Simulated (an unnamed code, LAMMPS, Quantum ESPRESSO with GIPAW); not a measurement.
# What 29Si NMR sees in a model thiosilicate glass

The model is a thiosilicate glass of 30 atoms, Si10S20, relaxed by DFT.

```xyz
30
Lattice="9.4449 -0.6149 -0.5112 -0.6149 8.6097 0.3853 -0.5112 0.3853 8.6402" Properties=species:S:1:pos:R:3 pbc="T T T"
Si    5.3009    1.3967    5.2168
Si    0.7433    3.1199    4.2986
Si    2.5334    8.4809    8.0499
Si    8.4071    2.3455    6.6742
Si    3.9509    4.5048    4.2922
Si    7.8808    4.8726    2.1236
Si   -0.6426    6.5392    8.0269
Si    6.4020    6.7760    5.1582
Si    4.4531    5.1949    0.9250
Si    2.0937    2.2097    1.0230
S     3.9067    6.0179    2.7812
S     4.9599    2.7858    3.5576
S     6.3367    4.1788    0.7668
S     2.9422    3.9198    0.0036
S     1.7988    1.7103    3.0905
S    -0.9773    4.9966    6.5505
S     8.2360    2.9857    3.0619
S     0.0978    1.7407    5.8327
S     4.8415    7.0206   -0.1607
S     1.9870    4.6254    5.1414
S     1.1919    7.1189    7.1049
S     3.3231    1.1141    5.9230
S     6.1595   -0.0555    3.9021
S     5.0802    5.2936    5.9251
S     7.2808    7.3483    7.0597
S     9.6285    5.4735    0.9960
S    -0.5103    2.5077    9.1937
S     3.3255    0.4392    0.8888
S     7.7503    6.5749    3.4309
S     6.3163    1.9475    7.0006
```

Atoms are numbered through the whole cell, in this order.

```tsv
atom	surroundings	further	mean bond (Å)	bridge angle (°)
Si1	Q4	next 4 Si	2.143	114
Si2	Q4	next 4 Si	2.140	113
Si3	Q4	next 4 Si	2.134	117
Si4	Q4	next 4 Si	2.140	113
Si5	Q4	next 4 Si	2.136	109
Si6	Q4	next 4 Si	2.155	119
Si7	Q4	next 4 Si	2.143	115
Si8	Q4	next 4 Si	2.165	115
Si9	Q4	next 4 Si	2.147	115
Si10	Q4	next 4 Si	2.155	119
```

Estimate the calculated NMR parameters of the sites listed (PBE; shieldings by GIPAW, field gradients by a separate PAW run).

σ_iso holds no macroscopic shape term. These nuclei have spin ½ and no quadrupolar coupling.

```tsv
atom	σ_iso (ppm)	span (ppm)
Si1	315.4	109.3
Si2	320.7	73.7
Si3	322.2	51.8
Si4	319.8	46.4
Si5	315.0	77.6
Si6	309.9	57.0
Si7	311.2	90.5
Si8	304.9	103.0
Si9	310.2	40.5
Si10	307.9	98.1
```

Over the 10 sites of class Q4, σ_iso falls with the mean bond length, by 5.3 ppm for each 0.01 Å (correlation -0.87). A cell this small, quenched at 10 K/ps, samples local units but gives no reliable shares of them. The network was inherited from an oxide model and only relaxed after the swap, so homopolar bonds and edge-sharing tetrahedra are likely too rare. The k mesh (2×2×2, shifted) is coarse and was not converged for this cell. The reference line of 29Si has a scatter of 1.4 ppm.

Wall times in the study that this comes from, which may hold more runs than are used here (PBE, SiS2, 30 atoms, k-mesh 2×2×2), on shared hosts:

| program | run | cutoff | hardware | wall time |
| --- | --- | --- | --- | --- |
| unnamed code | SCF and fields at the nuclei | 420 eV | 4 threads of Arm Neoverse V1 | 18 s |

Each time is that of one step. Some steps read the files of earlier runs, which need not all be listed here.

[Logs are printed without paths, hosts, clocks, repeated set-up lines and the standing remarks that a program may print on its own settings, such as how far it seeks lower states.]

[Hosts, paths, dates, database ids (printed as entryN), source tags and the programs' standing remarks are cut or masked in the printed files.]

[Where a shifted k mesh is named, it is that of the shielding runs; field gradients and relaxations by the unnamed code can have run on the unshifted mesh.]

[This study's Quantum ESPRESSO runs used a patched development version (8.0dev).]
